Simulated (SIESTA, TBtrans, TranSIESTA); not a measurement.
# Transport through two Ca(111) faces with their outer planes 2.6 Å apart, first of a series, part 3 of 3

Aim: the trend of the conductance over a series that starts from two Ca(111) faces with their outer planes 2.6 Å apart. The current runs along the third cell vector; the first and last atoms are layers of the leads.

SIESTA 5.4.2, TranSIESTA 5.4.2 and TBtrans 5.4.2; PBEsol, numerical atomic orbitals (DZP), PseudoDojo norm-conserving files converted to PSML; Green functions with half-infinite leads (the session's first sound run).

So far, conductance (G₀): step 4 (transmission at zero bias, case gap 2.6 Å) 1.10; step 6 (another cell, case gap 3.1 Å) 1.20; step 8 (another cell, case gap 3.6 Å) 1.12. Also open channels of the lead: step 4 1.20; step 6 1.20.

## Step 10: T(E) at 0 V, case gap 4.1 Å

This step: PBEsol, numerical atomic orbitals (DZP), PseudoDojo norm-conserving files converted to PSML; open system by non-equilibrium Green functions (TBtrans 5.4.2).

The input, TBT.fdf:

```
TS.Voltage 0 eV
%block TBT.k
  14 0 0 0.0
  0 14 0 0.0
  0 0 1 0.0
%endblock TBT.k
%block TBT.Contour.line
  from -1.02 eV to 1.02 eV
  delta 0.04 eV
  method mid-rule
%endblock TBT.Contour.line
TBT.T.Bulk true
TBT.DOS.Gf true
TBT.T.Eig 0
TBT.Elecs.Eta 0.0001 eV
%include DEV.fdf
```

The run is started by

```sh
$ OMP_NUM_THREADS=1 mpirun -n 4 tbtrans TBT.fdf > s3.tbt0.out
```

Output:

```text
[set-up: chosen lines alone; mixer, timer, moment and ruler lines and repeats of a warning are left out throughout]
                           *  WELCOME TO TBtrans  *
reinit: Reading from file TBT.fdf
reinit: System Label: DEV
tbt: Number of transport k-points = 100
tbt: Electronic temperature (reference)             =  300.0000 K
tbt: No applied bias
tbt:           >> Electrodes <<
tbt: >> Left
tbt:   Chemical shift                               =    0.000000 eV
tbt:   Electronic temperature                       =  300.000000 K
[...]
tbt:   Chemical shift                               =    0.000000 eV
tbt:   Electronic temperature                       =  300.000000 K
tbt:   Electrode self-energy imaginary Eta          =  0.1000E-03 eV
ts:              >> TBtrans contour <<
 Left principal cell is perfect!
 Right principal cell is perfect!
Region (6): [A]-device
  [ 4 -- 9 ]
  [ 1 -- 3 ]
  [ 4 -- 5 ]
  [ 10 -- 12 ]
  [ 8 -- 9 ]
Region (4): [TRI] device region
tbt: [memory] sum of electrode and sparse: 832.977 kB
tbt: Estimated file size of DEV.TBT.nc: 2.166 MB
[...]
Currents (ensure entire Fermi function window):
Left -> Right, V [V] / I [A]:  0.00000     V /  0.00000     A
Left -> Right, V [V] / P [W]:  0.00000     V /  0.00000     W
```

The job ended after 5.1 s (4 MPI ranks of Arm Neoverse V2, shared host; peak memory 0.19 GiB).

One spin. Transmission against energy, zero at the Fermi level:

```tsv
energy (eV)	transmission
-1.000	0.705
-0.960	0.712
-0.880	0.748
-0.840	0.762
-0.800	0.773
-0.720	0.764
-0.680	0.800
-0.640	0.811
-0.600	0.819
-0.560	0.772
-0.520	0.783
-0.440	0.806
-0.400	0.841
-0.360	0.856
-0.280	0.841
-0.240	0.820
-0.200	0.834
-0.120	0.855
-0.080	0.838
-0.040	0.866
0.000	0.884
0.040	0.924
0.080	0.889
0.120	0.900
0.200	0.837
0.240	0.810
0.280	0.860
0.360	0.860
0.400	0.833
0.440	0.847
0.520	0.776
0.560	0.829
0.640	0.876
0.680	0.924
0.720	0.970
0.800	0.990
0.840	1.03
0.880	1.02
0.960	1.08
1.000	1.09
```

The conductance is 0.886 G0, 20 % under that of the case gap 2.6 Å. Per area that is a resistance of 0.00192 Ω µm², or 0.512 fΩ m² once the contact resistance of the lead's 1.207 channels (thermal mean) is taken off.

## Step 11: The junction at zero bias, case gap 4.6 Å

This step: PBEsol, numerical atomic orbitals (DZP), PseudoDojo norm-conserving files converted to PSML; open system by non-equilibrium Green functions (TranSIESTA 5.4.2).

Changed here: gap 4.6 Å.

The input, DEV.fdf:

```
SystemLabel DEV
NumberOfAtoms 12
NumberOfSpecies 1
%block ChemicalSpeciesLabel
  1 20 Ca
%endblock ChemicalSpeciesLabel
LatticeConstant 1.0 Ang
%block LatticeVectors
  3.903229 0.000000 0.000000
  1.951615 3.380296 0.000000
  0.000000 0.000000 39.656708
%endblock LatticeVectors
AtomicCoordinatesFormat Ang
%block AtomicCoordinatesAndAtomicSpecies
  0.000000 0.000000 1.593487 1
  1.951615 1.126765 4.780460 1
  3.903229 2.253531 7.967434 1
  0.000000 0.000000 11.154407 1
  1.951615 1.126765 14.341381 1
  3.903229 2.253531 17.528354 1
  0.000000 0.000000 22.128354 1
  1.951615 1.126765 25.315328 1
  3.903229 2.253531 28.502301 1
  0.000000 0.000000 31.689275 1
  1.951615 1.126765 34.876248 1
  3.903229 2.253531 38.063222 1
%endblock AtomicCoordinatesAndAtomicSpecies
XC.Functional GGA
XC.Authors PBEsol
PAO.BasisSize DZP
PAO.EnergyShift 0.01 Ry
PAO.SplitNorm 0.15
Mesh.Cutoff 300 Ry
ElectronicTemperature 300 K
Spin non-polarized
MaxSCFIterations 200
SCF.MustConverge true
SCF.DM.Tolerance 0.002
SCF.H.Tolerance 0.03 eV
TS.SCF.DM.Tolerance 0.0001
TS.SCF.H.Tolerance 2.205e-04 Ry
SCF.Mixer.Method Pulay
SCF.Mixer.Weight 0.05
SCF.Mixer.History 10
WriteMullikenPop 1
%block kgrid.MonkhorstPack
  8 0 0 0.0
  0 8 0 0.0
  0 0 2 0.0
%endblock kgrid.MonkhorstPack
%block TS.Elecs
  Left
  Right
%endblock TS.Elecs
%block TS.Elec.Left
  HS ELEC.TSHS
  DM-init bulk
  chemical-potential Left
  semi-inf-direction -A3
  electrode-position 1
  bulk true
  Eta 0.0001 eV
  Out-of-core true
  tbt.Out-of-core false
%endblock TS.Elec.Left
%block TS.Elec.Right
  HS ELEC.TSHS
  DM-init bulk
  chemical-potential Right
  semi-inf-direction +A3
  electrode-position end -1
  bulk true
  Eta 0.0001 eV
  Out-of-core true
  tbt.Out-of-core false
%endblock TS.Elec.Right
%block TS.ChemPots
  Left
  Right
%endblock TS.ChemPots
%block TS.ChemPot.Left
  mu V/2
  contour.eq
    begin
      C-Left
      T-Left
    end
%endblock TS.ChemPot.Left
%block TS.Contour.C-Left
  part circle
  from -70.0 eV + V/2 to -10 kT + V/2
  points 40
  method g-legendre
%endblock TS.Contour.C-Left
%block TS.Contour.T-Left
  part tail
  from prev to inf
  points 10
  method g-fermi
%endblock TS.Contour.T-Left
%block TS.ChemPot.Right
  mu -V/2
  contour.eq
    begin
      C-Right
      T-Right
    end
%endblock TS.ChemPot.Right
%block TS.Contour.C-Right
  part circle
  from -70.0 eV - V/2 to -10 kT - V/2
  points 40
  method g-legendre
%endblock TS.Contour.C-Right
%block TS.Contour.T-Right
  part tail
  from prev to inf
  points 10
  method g-fermi
%endblock TS.Contour.T-Right
TS.Elecs.Neglect.Principal true
TS.Contours.Eq.Pole 2.5 eV
%block TS.Contours.nEq
  neq
%endblock TS.Contours.nEq
%block TS.Contour.nEq.neq
  part line
  from -|V|/2 - 5 kT to |V|/2 + 5 kT
  delta 0.02 eV
  method mid-rule
%endblock TS.Contour.nEq.neq
Diag.ParallelOverK true
SaveElectrostaticPotential true
DM.UseSaveDM true
SolutionMethod transiesta
TS.Voltage 0 eV
TS.SCF.dQ.Converge false
TS.Contours.nEq.Eta 0.005 eV
```

The run is started by

```sh
$ OMP_NUM_THREADS=1 mpirun -n 4 siesta DEV.fdf > s4.scf0.out
```

Output:

```text
[...]
initatomlists: Number of atoms, orbitals, and projectors:     12   108   216
siesta: k-grid: Number of k-points = 77
ts: Voltage                                         =    0.0000 Volts
Attempting to read DM, EDM from TSDE file... Failed...
Attempting to read DM from file... Failed...
InitMesh: MESH = 36 x 36 x 432 = 559872
[...]
iscf     Eharris(eV)        E_KS(eV)     FreeEng(eV)     dDmax    Ef(eV) dHmax(eV)
[...]
ts-scf:    8   -15242.847957   -15242.921144   -15242.921144  0.003211 -3.538429  0.139739
[...]
mix: Pulay -- inversion failed, > SVD [rank/size] 6 / 9
ts-q:    59.781    29.776     0.223    29.776     0.223  0.202E-02
ts-scf:   11   -15242.964166   -15242.964502   -15242.964502  0.000033 -3.538429  0.001813
[...]
SCF Convergence by DM+H criterion
max |DM_out - DM_in|         :     0.0000326635
max |H_out - H_in|      (eV) :     0.0018130265
     Q(TS) - Q(dev)          :     0.0020195495
SCF cycle converged after 11 iterations
Total charge                  [Q]  :    120.00202
Excess charge                [dQ]  :  2.01955E-03
siesta:         Total =  -12602.168421
siesta:         Fermi =      -3.538429
Job completed
```

Run time: 15 s. Hardware: 4 MPI ranks; peak memory 0.8 GiB.

The open region is not held to a fixed charge; it ends 0.0020 electron over neutrality, which is small.

## Step 12: Transmission at zero bias, case gap 4.6 Å

This step: PBEsol, numerical atomic orbitals (DZP), PseudoDojo norm-conserving files converted to PSML; open system by non-equilibrium Green functions (TBtrans 5.4.2).

TBT.fdf is that of step 10.

The run is started by

```sh
$ OMP_NUM_THREADS=1 mpirun -n 4 tbtrans TBT.fdf > s4.tbt0.out
```

Output:

```text
[set-up: chosen lines alone; mixer, timer, moment and ruler lines and repeats of a warning are left out throughout]
                           *  WELCOME TO TBtrans  *
reinit: Reading from file TBT.fdf
reinit: System Label: DEV
tbt: Number of transport k-points = 100
tbt: Electronic temperature (reference)             =  300.0000 K
tbt: No applied bias
tbt:           >> Electrodes <<
tbt: >> Left
tbt:   Chemical shift                               =    0.000000 eV
tbt:   Electronic temperature                       =  300.000000 K
[...]
tbt:   Chemical shift                               =    0.000000 eV
tbt:   Electronic temperature                       =  300.000000 K
tbt:   Electrode self-energy imaginary Eta          =  0.1000E-03 eV
ts:              >> TBtrans contour <<
 Left principal cell is perfect!
 Right principal cell is perfect!
Region (6): [A]-device
  [ 4 -- 9 ]
  [ 1 -- 3 ]
  [ 4 -- 5 ]
  [ 10 -- 12 ]
  [ 8 -- 9 ]
Region (4): [TRI] device region
tbt: [memory] sum of electrode and sparse: 827.664 kB
tbt: Estimated file size of DEV.TBT.nc: 2.166 MB
[...]
Currents (ensure entire Fermi function window):
Left -> Right, V [V] / I [A]:  0.00000     V /  0.00000     A
Left -> Right, V [V] / P [W]:  0.00000     V /  0.00000     W
```

Wall time 5 s (4 MPI ranks); peak memory 0.19 GiB.

One spin. Table of transmission by energy, zero at the Fermi level:

```tsv
energy (eV)	transmission
-1.000	0.490
-0.920	0.499
-0.880	0.536
-0.800	0.560
-0.720	0.553
-0.640	0.600
-0.600	0.611
-0.520	0.573
-0.440	0.585
-0.360	0.639
-0.320	0.631
-0.240	0.596
-0.160	0.627
-0.120	0.637
-0.040	0.635
0.000	0.652
0.040	0.684
0.120	0.660
0.160	0.665
0.240	0.593
0.320	0.645
0.360	0.669
0.440	0.651
0.520	0.598
0.600	0.605
0.640	0.645
0.720	0.709
0.800	0.737
0.880	0.763
0.920	0.794
1.000	0.856
```

The conductance is 0.652 G0, 0.59 times that of the case gap 2.6 Å. Per area that is a resistance of 0.00261 Ω µm², or 1.20 fΩ m² once the contact resistance of the lead's 1.207 channels (thermal mean) is taken off.

## Step 13: The junction at zero bias, case gap 5.2 Å

This step: PBEsol, numerical atomic orbitals (DZP), PseudoDojo norm-conserving files converted to PSML; open system by non-equilibrium Green functions (TranSIESTA 5.4.2).

Changed here: gap 5.2 Å.

Edit DEV.fdf of step 11 so:

```diff
@@ -10,3 +10,3 @@
   1.951615 3.380296 0.000000
-  0.000000 0.000000 39.656708
+  0.000000 0.000000 40.256708
 %endblock LatticeVectors
@@ -20,8 +20,8 @@
   3.903229 2.253531 17.528354 1
-  0.000000 0.000000 22.128354 1
-  1.951615 1.126765 25.315328 1
-  3.903229 2.253531 28.502301 1
-  0.000000 0.000000 31.689275 1
-  1.951615 1.126765 34.876248 1
-  3.903229 2.253531 38.063222 1
+  0.000000 0.000000 22.728354 1
+  1.951615 1.126765 25.915328 1
+  3.903229 2.253531 29.102301 1
+  0.000000 0.000000 32.289275 1
+  1.951615 1.126765 35.476248 1
+  3.903229 2.253531 38.663222 1
 %endblock AtomicCoordinatesAndAtomicSpecies
```

The run is started by

```sh
$ OMP_NUM_THREADS=1 mpirun -n 4 siesta DEV.fdf > s5.scf0.out
```

Output:

```text
[...]
initatomlists: Number of atoms, orbitals, and projectors:     12   108   216
siesta: k-grid: Number of k-points = 77
ts: Voltage                                         =    0.0000 Volts
Attempting to read DM, EDM from TSDE file... Failed...
Attempting to read DM from file... Failed...
InitMesh: MESH = 36 x 36 x 432 = 559872
[...]
iscf     Eharris(eV)        E_KS(eV)     FreeEng(eV)     dDmax    Ef(eV) dHmax(eV)
[...]
ts-scf:   11   -15242.814317   -15242.815800   -15242.815800  0.000133 -3.554729  0.004287
[...]
ts-scf:   13   -15242.822811   -15242.813896   -15242.813896  0.000235 -3.554729  0.000165
ts-q:    59.775    29.776     0.225    29.776     0.225  0.112E-02
ts-scf:   14   -15242.813971   -15242.813933   -15242.813933  0.000002 -3.554729  0.000163
[...]
SCF Convergence by DM+H criterion
max |DM_out - DM_in|         :     0.0000017155
max |H_out - H_in|      (eV) :     0.0001634774
     Q(TS) - Q(dev)          :     0.0011238152
SCF cycle converged after 14 iterations
Total charge                  [Q]  :    120.00112
Excess charge                [dQ]  :  1.12382E-03
siesta:         Total =  -12602.017852
siesta:         Fermi =      -3.554729
Job completed
```

It took 17 s on 4 MPI ranks; peak memory 0.8 GiB.

The open region is not held to a fixed charge; it ends 0.0011 electron over neutrality, which is small.

## Step 14: T(E) at 0 V, case gap 5.2 Å

This step: PBEsol, numerical atomic orbitals (DZP), PseudoDojo norm-conserving files converted to PSML; open system by non-equilibrium Green functions (TBtrans 5.4.2).

TBT.fdf is that of step 12.

The run is started by

```sh
$ OMP_NUM_THREADS=1 mpirun -n 4 tbtrans TBT.fdf > s5.tbt0.out
```

Output:

```text
[set-up: chosen lines alone; mixer, timer, moment and ruler lines and repeats of a warning are left out throughout]
                           *  WELCOME TO TBtrans  *
reinit: Reading from file TBT.fdf
reinit: System Label: DEV
tbt: Number of transport k-points = 100
tbt: Electronic temperature (reference)             =  300.0000 K
tbt: No applied bias
tbt:           >> Electrodes <<
tbt: >> Left
tbt:   Chemical shift                               =    0.000000 eV
tbt:   Electronic temperature                       =  300.000000 K
[...]
tbt:   Chemical shift                               =    0.000000 eV
tbt:   Electronic temperature                       =  300.000000 K
tbt:   Electrode self-energy imaginary Eta          =  0.1000E-03 eV
ts:              >> TBtrans contour <<
 Left principal cell is perfect!
 Right principal cell is perfect!
Region (6): [A]-device
  [ 4 -- 9 ]
  [ 1 -- 3 ]
  [ 4 -- 5 ]
  [ 10 -- 12 ]
  [ 8 -- 9 ]
Region (4): [TRI] device region
tbt: [memory] sum of electrode and sparse: 818.797 kB
tbt: Estimated file size of DEV.TBT.nc: 2.166 MB
[...]
Currents (ensure entire Fermi function window):
Left -> Right, V [V] / I [A]:  0.00000     V /  0.00000     A
Left -> Right, V [V] / P [W]:  0.00000     V /  0.00000     W
```

Wall time 5.2 s (4 MPI ranks); peak memory 0.2 GiB.

One spin. The transmission by energy, zero at the Fermi level:

```tsv
energy (eV)	transmission
-1.000	0.283
-0.920	0.292
-0.800	0.346
-0.720	0.341
-0.600	0.398
-0.520	0.360
-0.440	0.363
-0.320	0.422
-0.240	0.369
-0.160	0.396
-0.040	0.401
0.000	0.415
0.040	0.436
0.160	0.416
0.240	0.380
0.320	0.423
0.360	0.437
0.440	0.423
0.520	0.392
0.600	0.388
0.720	0.444
0.800	0.526
0.920	0.536
1.000	0.586
```

The conductance is 0.413 G0, 0.38 times that of the case gap 2.6 Å. Per area that is a resistance of 0.00412 Ω µm², or 2.71 fΩ m² once the contact resistance of the lead's 1.207 channels (thermal mean) is taken off.

## Step 15: The series together

Results by setting:

```tsv
case	conductance (G₀)
gap 2.6 Å	1.101
gap 3.1 Å	1.204
gap 3.6 Å	1.123
gap 4.1 Å	0.8856
gap 4.6 Å	0.6518
gap 5.2 Å	0.4133
```

The runs together. The transmission by energy, zero at the Fermi level:

```tsv
energy (eV)	gap 2.6 Å	gap 3.1 Å	gap 3.6 Å	gap 4.1 Å	gap 4.6 Å	gap 5.2 Å
-1.000	0.926	0.992	0.917	0.705	0.490	0.283
-0.920	0.920	0.982	0.913	0.711	0.499	0.292
-0.840	0.964	1.03	0.958	0.762	0.550	0.338
-0.760	0.994	1.07	0.989	0.785	0.573	0.359
-0.680	1.02	1.07	1.00	0.800	0.585	0.366
-0.600	1.03	1.10	1.02	0.819	0.611	0.398
-0.520	0.998	1.07	0.988	0.783	0.573	0.360
-0.440	1.04	1.10	1.03	0.806	0.585	0.363
-0.360	1.06	1.13	1.05	0.856	0.639	0.410
-0.280	1.08	1.16	1.07	0.841	0.624	0.409
-0.200	1.05	1.10	1.04	0.834	0.614	0.384
-0.120	1.08	1.16	1.07	0.855	0.637	0.408
-0.040	1.09	1.19	1.11	0.866	0.635	0.401
0.000	1.09	1.20	1.12	0.884	0.652	0.415
0.040	1.14	1.26	1.17	0.924	0.684	0.436
0.120	1.11	1.20	1.13	0.900	0.660	0.416
0.200	1.05	1.14	1.06	0.837	0.606	0.381
0.280	1.04	1.12	1.05	0.860	0.644	0.406
0.360	0.998	1.06	1.01	0.860	0.669	0.437
0.440	1.05	1.14	1.04	0.847	0.651	0.423
0.520	0.979	1.04	0.953	0.776	0.598	0.392
0.600	1.03	1.10	1.01	0.821	0.605	0.388
0.680	1.15	1.22	1.13	0.924	0.685	0.438
0.760	1.17	1.25	1.18	0.944	0.715	0.443
0.840	1.26	1.34	1.27	1.03	0.764	0.521
0.920	1.29	1.39	1.29	1.05	0.794	0.536
1.000	1.22	1.29	1.25	1.09	0.856	0.586
```

## Step 16: The series

This step: conductance over a series of junctions (SIESTA post-processed).

The members are gathered to read the trend.

Conductance against gap:

```tsv
gap (Å)	conductance (G0 = 2e²/h, a cell)
2.60	1.10
3.10	1.20
3.60	1.12
4.10	0.886
4.60	0.652
5.20	0.413
```

## Step 17: What came out

```
conductance, gap 2.6 Å : 1.10 G₀
conductance, gap 5.2 Å : 0.413 G₀
```

The conductance goes from 1.10 to 0.413 G0 as the gap goes from 2.6 to 5.2 Å, not monotonically: its largest value, 1.20 G0, lies at 3.1 and its least, 0.413 G0, at 5.2. Even the widest spacing passes over 30 % of the lead's channels, so this range is contact, not tunnelling. In the case gap 2.6 Å the junction passes 91 % of what the lead's channels allow, close to ballistic. The geometry stands as built, unrelaxed; at zero bias the first case bears forces up to 1.6 eV/Å on atoms away from the electrode layers. The transverse mesh and the energy step were not refined, so the conductance is not shown to be converged. TranSIESTA warns that the electrodes have fewer than the 20 k-points along the current that it recommends. Of the session's 22 records, 8 are not shown: repeated electrode runs and relaxations, cycles of the same form as earlier ones, some side tests of settings, or summaries that rest on unsound runs.

[Logs are printed without paths, hosts, clocks, repeated set-up lines and the standing remarks that a program may print on its own settings, such as how far it seeks lower states.]

[Hosts, paths, dates, database ids (printed as entryN), source tags and the programs' standing remarks are cut or masked in the printed files.]

[The hand estimate by Mott's formula is printed only where it lies within 25 % of the full integral.]
